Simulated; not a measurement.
# Mg15Sn (Sn on 6 % of the Mg sites, one arrangement): core-level shifts

Aim: core-level shifts of both metals in Mg15Sn (Sn on 6 % of the Mg sites, one arrangement), site by site. Spin–orbit coupling is left out of the bands throughout.

Main program and level: unnamed code; DFT, LDA, plane-wave PAW, default files, scalar-relativistic.

## Step 1: Set-up

It takes space group Fmm2 (No. 42, orthorhombic). Conventional cell: a = 10.429 Å, b = 12.820 Å, c = 11.103 Å, α = 90.00°, β = 90.00°, γ = 90.00°. Nearest to Mg lie 11 Mg at 3.20 to 3.21 Å and 1 Sn at 3.20 Å. Nearest to Mg lie 12 Mg at 3.20 to 3.21 Å. Mg has 11 Mg at 3.20 to 3.21 Å and 1 Sn at 3.21 Å nearest. Nearest to Mg lie 11 Mg at 3.20 to 3.21 Å and 1 Sn at 3.21 Å. It derives from Mg. How the cell was made: random alloy; site: Mg; solute: Sn; fraction 0.0625; sites picked by the rule 'random', which a small cell need not show; lattice typed at the start. Farther neighbours are not listed.

Structure file:

```cif
data_structure
_symmetry_space_group_name_H-M 'P 1'
_symmetry_Int_Tables_number 1
_cell_length_a 7.6164
_cell_length_b 7.6164
_cell_length_c 8.2633
_cell_angle_alpha 115.598
_cell_angle_beta 64.402
_cell_angle_gamma 86.416
_cell_volume 371.12
loop_
_atom_site_label
_atom_site_type_symbol
_atom_site_fract_x
_atom_site_fract_y
_atom_site_fract_z
_atom_site_occupancy
Mg1 Mg 0.87500 0.62500 0.75000 1
Mg2 Mg 0.37500 0.12500 0.75000 1
Mg3 Mg 0.25000 0.75000 0.50000 1
Mg4 Mg 0.75000 0.25000 0.50000 1
Mg5 Mg 0.62500 0.87500 0.25000 1
Mg6 Mg 0.12500 0.37500 0.25000 1
Mg7 Mg 0.50000 0.50000 0.00000 1
Mg8 Mg 0.00000 0.00000 0.00000 1
Mg9 Mg 0.33333 0.33333 0.50000 1
Mg10 Mg 0.83333 0.83333 0.50000 1
Mg11 Mg 0.70833 0.45833 0.25000 1
Mg12 Mg 0.20833 0.95833 0.25000 1
Sn13 Sn 0.08333 0.58333 0.00000 1
Mg14 Mg 0.58333 0.08333 0.00000 1
Mg15 Mg 0.95833 0.20833 0.75000 1
Mg16 Mg 0.45833 0.70833 0.75000 1
```

## Step 2: Relaxation

Atoms near a foreign or missing neighbour move off the ideal sites, so they are relaxed first.

The input, input.yaml:

```yaml
crystal:
  lattice:
    - [-4.8076194384, 2.7756803769, 5.2145339363]
    - [-4.8076194384, 2.7756803769, -5.2145339363]
    - [-3.2050796256, -5.5513607538, 5.2145339363]
  atoms:
    - { symbol: Mg, position: [0.875, 0.625, 0.75] }
    - { symbol: Mg, position: [0.375, 0.125, 0.75] }
    - { symbol: Mg, position: [0.25, 0.75, 0.5] }
    - { symbol: Mg, position: [0.75, 0.25, 0.5] }
    - { symbol: Mg, position: [0.625, 0.875, 0.25] }
    - { symbol: Mg, position: [0.125, 0.375, 0.25] }
    - { symbol: Mg, position: [0.5, 0.5, 0.0] }
    - { symbol: Mg, position: [0.0, 0.0, 0.0] }
    - { symbol: Mg, position: [0.3333333333, 0.3333333333, 0.5] }
    - { symbol: Mg, position: [0.8333333333, 0.8333333333, 0.5] }
    - { symbol: Mg, position: [0.7083333333, 0.4583333333, 0.25] }
    - { symbol: Mg, position: [0.2083333333, 0.9583333333, 0.25] }
    - { symbol: Sn, position: [0.0833333333, 0.5833333333, 0.0] }
    - { symbol: Mg, position: [0.5833333333, 0.0833333333, 0.0] }
    - { symbol: Mg, position: [0.9583333333, 0.2083333333, 0.75] }
    - { symbol: Mg, position: [0.4583333333, 0.7083333333, 0.75] }
kpoints:
  mp_grid: { grid: [4, 4, 4] }
scf:
  occupations: { method: fermi_dirac, width: 0.08 }
  n_extra_bands: 16
hamiltonian:
  xc: lda
  pseudopotentials: { kind: paw }
output:
  forces: true
relax:
  f_tol: 0.04
  max_steps: 35
  cell: {}
```

The run is started by

```console
dft run input.yaml --threads 4 --pin off --max-ram 14336MiB --backend cpu --events-out ev --progress --plain --runs-dir out
```

Numbers of over 12 decimals in the logs are rounded to 6 here.

Output:

```text
scf.n_extra_bands = 16 over 82 filled bands (N_el = 164.0): the run solves 98 bands
Engine: dft, aarch64-unknown-linux-gnu
Pseudopotentials: kind: paw
Pseudopotential: Mg, paw, valence charge 10, recommended cutoff 420 eV (normal), Mg.paw
Pseudopotential: Sn, paw, valence charge 14, recommended cutoff 420 eV (normal), Sn.paw
Functional definition: SPW92
  exchange = slater_x
  correlation = pw_c
Crystal: 16 atoms, lattice volume = 371.119 Å³
Basis set: ecut = 420 eV, 7259 PW (Γ)
Bands: 98, of which v1, the nominal top of the filled ones, is band 82 counted from 1 (81 counted from 0)
Symmetry: 4 space group operations
Space group: Fmm2 (ITA 42), of the structure as read, at distance tolerance 7.2e-5 Å
k-points: 18 of 64 (time reversal used)
Non-local potential: Mg, projectors of the file, l = 0: 3, l = 1: 2, l = 2: 1
Non-local potential: Sn, projectors of the file, l = 0: 2, l = 1: 2, l = 2: 2, l = 3: 2
PAW form: soft (Blöchl's): semilocal exchange-correlation on the pseudo side does not see the compensation charge
PAW frozen core: Mg, regenerated for the run's functional, and the local potential with it (the file was generated under x = pbe(κ = 0.804, μ = 0.219515), c = pbe(β = 0.066725))
PAW frozen core: Sn, regenerated for the run's functional, and the local potential with it (the file was generated under x = pbe(κ = 0.804, μ = 0.219515), c = pbe(β = 0.066725))
PAW one-centre angular grid: Mg, 110 points (default); XC on 64 Gauss nodes
PAW one-centre angular grid: Sn, 590 points (default); XC on 64 Gauss nodes
Initial density: superposition of atomic densities (neutral atoms: chi_scale 0, normalization atom), corrected by the library's trained network
Initial wavefunctions: pseudopotential atomic-orbital guess
Functional: x = slater, c = lda
SCF iter   1: F=—  HF=-34403.990779 eV  |F-HF|=—  |Δ(HF+E_count)|=         —  Δρ=6.52e-3  dr2=8.92e-2  ethr=1.77e-3  ⟨swp⟩=10.2  Hψ=7648  notcnv=0  defer=10
preconditioner: auto → Kerker (q_TF=auto, 2.381 Å⁻¹)  [metal: Δε(μ)=0.071 eV  Ē_g=5.073 eV  σ=0.080 eV  W_gap=0.22  n_scr=78 (ndim 8)  ℏωp=11.2 eV  f_vac=0.000  D(μ)=5.97/eV (n_scr^D=34)]
SCF iter   2: F=—  HF=-34403.933504 eV  |F-HF|=—  |Δ(HF+E_count)|=   5.73e-2  Δρ=2.67e-3  dr2=2.66e-2  ethr=5.44e-5  ⟨swp⟩=2.0  Hψ=3601  notcnv=0  defer=21
SCF iter   3: F=—  HF=-34403.927567 eV  |F-HF|=—  |Δ(HF+E_count)|=   5.94e-3  Δρ=7.86e-4  dr2=4.82e-3  ethr=1.62e-5  ⟨swp⟩=2.9  Hψ=3273  notcnv=0  defer=21
SCF iter   4: F=—  HF=-34403.926794 eV  |F-HF|=—  |Δ(HF+E_count)|=   7.73e-4  Δρ=1.32e-4  dr2=1.09e-4  ethr=2.94e-6  ⟨swp⟩=2.0  Hψ=2037  notcnv=0  defer=21
SCF iter   5: F=—  HF=-34403.926768 eV  |F-HF|=—  |Δ(HF+E_count)|=   2.62e-5  Δρ=3.67e-5  dr2=5.38e-6  ethr=6.62e-8  ⟨swp⟩=2.0  Hψ=2156  notcnv=0  defer=21
SCF iter   6: F=—  HF=-34403.926735 eV  |F-HF|=—  |Δ(HF+E_count)|=   3.33e-5  Δρ=1.16e-5  dr2=6.64e-7  ethr=3.28e-9  ⟨swp⟩=2.0  Hψ=2157  notcnv=0  defer=21
SCF iter   7: F=-34403.926734 eV  HF=-34403.926734 eV  |F-HF|=2.08e-8  |Δ(HF+E_count)|=   1.65e-7  Δρ=2.52e-6  dr2=4.77e-8  ethr=6.10e-11  ⟨swp⟩=4.9  Hψ=5444  notcnv=0
SCF 1 converged in 7 iterations: F = -34403.926734 eV  dr2 = 4.77e-8
  greatest PAW one-centre occupation: 1.000 electrons in one spin orbital (limit 2), on the Mg atom at site 13 (counted from 0), in its partial waves of l = 1
relax step   1: F+E_penalty+E_count = -34403.92673436 eV  Δ(F+E_penalty+E_count) = +0.000e0 eV  max|allowed force component| = 9.132e-2 eV/Å  Δτ_max = 0.0000 Å  P = -2.489 GPa  Ω = 371.119 Å³  (7 SCF iters, dr2 threshold 1.00e-7 eV, accepted)
Crystal: 16 atoms, lattice volume = 346.499 Å³
Basis set: ecut = 420 eV, 6767 PW (Γ)
Initial density: handed on by an earlier stage of this run
Initial wavefunctions: those handed on with the density
iter 1 solved again at ethr=2.51e-5 eV; its pass at ethr=3.10e-3 eV (dr2=4.12e-2 eV) is discarded
SCF iter   1: F=—  HF=-34404.154558 eV  |F-HF|=—  |Δ(HF+E_count)|=         —  Δρ=1.54e-3  dr2=4.35e-2  ethr=2.51e-5  ⟨swp⟩=2.6  Hψ=8745  notcnv=0
preconditioner: auto → Kerker (q_TF=auto, 2.409 Å⁻¹)  [metal: Δε(μ)=0.076 eV  Ē_g=5.278 eV  σ=0.080 eV  W_gap=0.23  n_scr=78 (ndim 8)  ℏωp=11.6 eV  f_vac=0.000  D(μ)=5.70/eV (n_scr^D=34)]
SCF iter   2: F=—  HF=-34404.147410 eV  |F-HF|=—  |Δ(HF+E_count)|=   7.15e-3  Δρ=1.01e-3  dr2=1.87e-2  ethr=2.51e-5  ⟨swp⟩=1.3  Hψ=1770  notcnv=0
SCF iter   3: F=—  HF=-34404.143043 eV  |F-HF|=—  |Δ(HF+E_count)|=   4.37e-3  Δρ=2.29e-4  dr2=7.72e-4  ethr=1.14e-5  ⟨swp⟩=2.0  Hψ=2045  notcnv=0
SCF iter   4: F=—  HF=-34404.142838 eV  |F-HF|=—  |Δ(HF+E_count)|=   2.05e-4  Δρ=8.04e-5  dr2=5.36e-5  ethr=4.71e-7  ⟨swp⟩=2.0  Hψ=2200  notcnv=0
SCF iter   5: F=—  HF=-34404.142821 eV  |F-HF|=—  |Δ(HF+E_count)|=   1.68e-5  Δρ=1.63e-5  dr2=2.34e-6  ethr=3.27e-8  ⟨swp⟩=2.0  Hψ=2100  notcnv=0
SCF iter   6: F=-34404.142820 eV  HF=-34404.142821 eV  |F-HF|=1.43e-7  |Δ(HF+E_count)|=   7.60e-7  Δρ=5.86e-6  dr2=1.37e-7  ethr=9.76e-10  ⟨swp⟩=4.2  Hψ=5228  notcnv=0
SCF 2 converged in 6 iterations: F = -34404.142820 eV  dr2 = 1.37e-7
  greatest PAW one-centre occupation: 1.000 electrons in one spin orbital (limit 2), on the Mg atom at site 3 (counted from 0), in its partial waves of l = 1
relax step   2: F+E_penalty+E_count = -34404.14282037 eV  Δ(F+E_penalty+E_count) = -2.161e-1 eV  max|allowed force component| = 1.669e-2 eV/Å  Δτ_max = 0.0263 Å  P = -0.037 GPa  Ω = 346.499 Å³  energy of the carried Pulay correction = +6.984e-4 eV  (6 SCF iters, dr2 threshold 1.60e-6 eV, accepted)
Crystal: 16 atoms, lattice volume = 346.079 Å³
iter 1 solved again at ethr=2.28e-7 eV; its pass at ethr=3.10e-3 eV (dr2=3.74e-4 eV) is discarded
SCF iter   1: F=—  HF=-34404.143775 eV  |F-HF|=—  |Δ(HF+E_count)|=         —  Δρ=1.88e-4  dr2=3.93e-4  ethr=2.28e-7  ⟨swp⟩=3.0  Hψ=8251  notcnv=0
preconditioner: auto → Kerker (q_TF=auto, 2.409 Å⁻¹)  [metal: Δε(μ)=0.076 eV  Ē_g=5.288 eV  σ=0.080 eV  W_gap=0.23  n_scr=78 (ndim 8)  ℏωp=11.6 eV  f_vac=0.000  D(μ)=5.75/eV (n_scr^D=34)]
SCF iter   2: F=—  HF=-34404.143721 eV  |F-HF|=—  |Δ(HF+E_count)|=   5.39e-5  Δρ=1.11e-4  dr2=1.68e-4  ethr=2.28e-7  ⟨swp⟩=2.0  Hψ=1854  notcnv=0
SCF iter   3: F=—  HF=-34404.143672 eV  |F-HF|=—  |Δ(HF+E_count)|=   4.89e-5  Δρ=2.12e-5  dr2=7.89e-6  ethr=1.03e-7  ⟨swp⟩=2.0  Hψ=2167  notcnv=0
SCF iter   4: F=—  HF=-34404.143634 eV  |F-HF|=—  |Δ(HF+E_count)|=   3.83e-5  Δρ=7.51e-6  dr2=3.35e-7  ethr=4.81e-9  ⟨swp⟩=2.0  Hψ=2168  notcnv=0
SCF iter   5: F=-34404.143634 eV  HF=-34404.143634 eV  |F-HF|=6.61e-9  |Δ(HF+E_count)|=   9.67e-8  Δρ=1.75e-6  dr2=1.34e-8  ethr=1.18e-11  ⟨swp⟩=3.1  Hψ=6779  notcnv=0
SCF 3 converged in 5 iterations: F = -34404.143634 eV  dr2 = 1.34e-8
relax step   3: F+E_penalty+E_count = -34404.14363362 eV  Δ(F+E_penalty+E_count) = -8.133e-4 eV  max|allowed force component| = 5.090e-3 eV/Å  Δτ_max = 0.0064 Å  P = +0.010 GPa  Ω = 346.079 Å³  energy of the carried Pulay correction = +7.107e-4 eV  (5 SCF iters, dr2 threshold 1.93e-8 eV, accepted)
Initial wavefunctions: pseudopotential atomic-orbital guess (no wavefunctions were taken with the density)
iter 1 solved again at ethr=3.23e-8 eV; its pass at ethr=3.10e-3 eV (dr2=5.29e-5 eV) is discarded
SCF iter   1: F=—  HF=-34404.143077 eV  |F-HF|=—  |Δ(HF+E_count)|=         —  Δρ=1.87e-5  dr2=1.90e-7  ethr=3.23e-8  ⟨swp⟩=4.2  Hψ=12209  notcnv=0
SCF iter   2: F=—  HF=-34404.143028 eV  |F-HF|=—  |Δ(HF+E_count)|=   4.89e-5  Δρ=8.94e-6  dr2=4.65e-8  ethr=1.16e-10  ⟨swp⟩=2.9  Hψ=3282  notcnv=0
SCF iter   3: F=—  HF=-34404.143028 eV  |F-HF|=—  |Δ(HF+E_count)|=   4.68e-8  Δρ=2.31e-6  dr2=6.38e-9  ethr=2.84e-11  ⟨swp⟩=2.0  Hψ=1923  notcnv=0
SCF iter   4: F=—  HF=-34404.143028 eV  |F-HF|=—  |Δ(HF+E_count)|=   2.36e-9  Δρ=2.47e-7  dr2=2.41e-10  ethr=3.89e-12  ⟨swp⟩=2.0  Hψ=2067  notcnv=0
SCF iter   5: F=-34404.143028 eV  HF=-34404.143028 eV  |F-HF|=2.91e-11  |Δ(HF+E_count)|=    0.00e0  Δρ=5.77e-8  dr2=2.48e-11  ethr=1.00e-12  ⟨swp⟩=4.1  Hψ=5147  notcnv=0
SCF 4 converged in 5 iterations: F = -34404.143028 eV  dr2 = 2.48e-11
  greatest PAW one-centre occupation: 1.000 electrons in one spin orbital (limit 2), on the Mg atom at site 2 (counted from 0), in its partial waves of l = 1
relax step   4: F+E_penalty+E_count = -34404.14302831 eV  Δ(F+E_penalty+E_count) = +6.053e-4 eV  max|allowed force component| = 5.089e-3 eV/Å  Δτ_max = 0.0000 Å  P = +0.009 GPa  Ω = 346.079 Å³  stress off target by 3.01e-2 GPa  SCF on the basis re-selected at this cell (its energy is not comparable with the rows above)  (5 SCF iters)
basis re-selected at this cell: Δ(F+E_penalty+E_count) = +6.053e-4 eV, ΔP = -0.001 GPa vs the last step (what re-selecting the basis moved, of the pressure what is left beyond the Pulay correction that the steps carried, after the strain that the cell walked since its last selection, with what the two solves' SCF thresholds leave and, on support functions, any second-order correction that the steps lacked; it is no measure of the basis error at this ecutwfc). The dense FFT grid was sized anew with the basis: this SCF ran on 50×50×60 points, the steps before it on 54×54×60, so part of this shift can come from that change (see relax.cell in the input reference). [rest of the remark cut]
SCF converged after 5 iterations
Free energy (F): -34404.143028 eV
Harris-Foulkes:  -34404.143028 eV  (|F-HF|=2.91e-11)
Internal energy: -34404.017995 eV  (E = F + TS)
E sigma→0 (E₀):  -34404.080512 eV
Entropy (-TS):   -0.125034 eV (-7.815 meV/atom)
Fermi energy:    6.504079 eV
--- Per-component energies (eV) ---
  E_band       = -5358.788581
  E_kinetic    = 1323.770495
  E_local      = -24722.515680  (includes V_loc(G=0)·N_el)
  E_nonlocal   = 1421.487198
  E_hartree    = 9029.865284
  E_xc         = -806.618009
  E_vxc        = -654.522886  (∫ρ·V_xc dr)
  E_paw        = -8064.512224  (= ΣΔE_a)
  E_vpaw       = -786.738188  (= ΣTr[D̂ρ^β])
  E_aug_tail   = 0.000005  (compensation charges beyond the density's cutoff)
  E_ewald      = -12588.177153
  E_core_change = 2.682089  (= ΣΔE_core)
  E_smearing   = -0.125034  (= −TS)
  E_closure    = -0.000000  (closes the sum)
  Σ components = -34404.143028   (vs F -34404.143028, Δ=0.00e0)
--- Forces (eV/Å), atoms counted from 1 ---
  atom   1  Mg    -0.00339490    -0.00026349     0.00214666
  atom   2  Mg    -0.00339490    -0.00026349    -0.00214666
  atom   3  Mg    -0.00022277     0.00012862     0.00000000
  atom   4  Mg    -0.00022277     0.00012862    -0.00000000
  atom   5  Mg    -0.00146926     0.00307181     0.00214666
  atom   6  Mg    -0.00146926     0.00307181    -0.00214666
  atom   7  Mg    -0.00122955     0.00070988    -0.00317117
  atom   8  Mg    -0.00122955     0.00070988     0.00317117
  atom   9  Mg    -0.00052426    -0.00358628     0.00000000
  atom  10  Mg     0.00284368     0.00224716    -0.00000000
  atom  11  Mg     0.00151927     0.00344161     0.00000000
  atom  12  Mg     0.00508935    -0.00002869    -0.00000000
  atom  13  Sn     0.00140689    -0.00081227    -0.00000000
  atom  14  Mg     0.00194869    -0.00112508     0.00000000
  atom  15  Mg    -0.00222089    -0.00303653     0.00000000
  atom  16  Mg     0.00256952    -0.00439316    -0.00000000
  max |Σ_I F_I| component: 7.11e-7 eV/Å
--- Stress (GPa, compression-positive) ---
        0.004646       0.014686      -0.000000
        0.014686       0.021603      -0.000000
       -0.000000      -0.000000       0.000623
  P = ⅓ Tr σ = 0.0090 GPa (0.090 kbar)
--- Relaxed structure (3 steps of the walk, 3 accepted, 1 SCFs on fresh bases) ---
  F+E_penalty+E_count = -34404.14302831 eV   max|allowed force component| = 5.089e-3 eV/Å   (the final SCF, on the basis selected at the relaxed cell)
  cell:  # Å, volume = 346.0793 Å³
    - [-4.673701, 2.698362, 5.092691]
    - [-4.673701, 2.698362, -5.092691]
    - [-3.148024, -5.452537, 5.092691]
  atoms:
    - { symbol: Mg, position: [0.874600, 0.625792, 0.748007] }
    - { symbol: Mg, position: [0.377785, 0.122607, 0.748007] }
    - { symbol: Mg, position: [0.252007, 0.752007, 0.500000] }
    - { symbol: Mg, position: [0.752007, 0.252007, 0.500000] }
    - { symbol: Mg, position: [0.622607, 0.877785, 0.251993] }
    - { symbol: Mg, position: [0.125792, 0.374600, 0.251993] }
    - { symbol: Mg, position: [0.499704, 0.500039, 1.6653345369377348e-16] }
    - { symbol: Mg, position: [3.861471210263285e-5, -0.00029563, 0] }
    - { symbol: Mg, position: [0.333167, 0.334623, 0.501456] }
    - { symbol: Mg, position: [0.834623, 0.833167, 0.498544] }
    - { symbol: Mg, position: [0.707230, 0.458080, 0.250850] }
    - { symbol: Mg, position: [0.205248, 0.959993, 0.254745] }
    - { symbol: Sn, position: [0.082136, 0.582136, 2.7755575615628914e-17] }
    - { symbol: Mg, position: [0.581648, 0.081648, 0.0] }
    - { symbol: Mg, position: [0.958080, 0.207230, 0.749150] }
    - { symbol: Mg, position: [0.459993, 0.705248, 0.745255] }
```

The job ended after 50 s (4 threads of Arm Neoverse V1, shared host; peak memory 1.2 GiB; 3.2 min of CPU time).

The steps of the relaxation:

```
step  energy less that of the first step (eV)  largest force component (eV/Å)  pressure (GPa)  volume (Å³)
   1                                   0.0000                          0.0913           -2.49       371.12
   2                                  -0.2161                          0.0167           -0.04       346.50
   3                                  -0.2169                          0.0051            0.01       346.08
  4*                                  -0.2163                          0.0051            0.01       346.08
```

Relaxation steps marked * repeat the geometry before them on a plane-wave basis chosen anew for their cell, so energy and pressure can jump there.

The run keeps the 4 symmetry operations that it works with, so distortions that break them were not tested.

```
conventional cell, symmetrised  before   after  change
                         a (Å)  10.429  10.185  -2.3 %
                         b (Å)  12.820  12.592  -1.8 %
                         c (Å)  11.103  10.793  -2.8 %
              volume (Å³/atom)   23.19   21.63  -6.7 %
```

The atoms that moved most (Å, as changes of fractional coordinates times the final cell):

```
atom      dx      dy      dz  length
Mg12  -0.008  -0.030   0.000   0.031
Mg16   0.022   0.022   0.000   0.031
 Mg3  -0.019   0.011   0.000   0.022
 Mg4  -0.019   0.011   0.000   0.022
 Mg2   0.004   0.012   0.016   0.021
 Mg1   0.004   0.012  -0.016   0.021
 Mg6  -0.008  -0.010   0.016   0.021
 Mg5  -0.008  -0.010  -0.016   0.021
```

This step gave:

```yaml
free_energy: -34404.1430 eV
energy_at_zero_smearing: -34404.0805 eV
smearing_term_ts: 0.1250 eV
fermi_energy: 6.504 eV
symmetry_operations: 4
pressure: 0.008957 GPa
```

The relaxation ends with a largest force component of 0.0051 eV/Å and a pressure of 0.01 GPa.

(Continued in part 2 of 4.)

[Logs are printed without paths, hosts, clocks, repeated set-up lines and the standing remarks that a program may print on its own settings, such as how far it seeks lower states.]

[Hosts, paths, dates, database ids (printed as entryN), source tags and the programs' standing remarks are cut or masked in the printed files.]

[Maps of the electrostatic potential energy from the program leave out the sawtooth potential of an applied field or a dipole correction, so their vacuum need not be flat; work functions include it.]
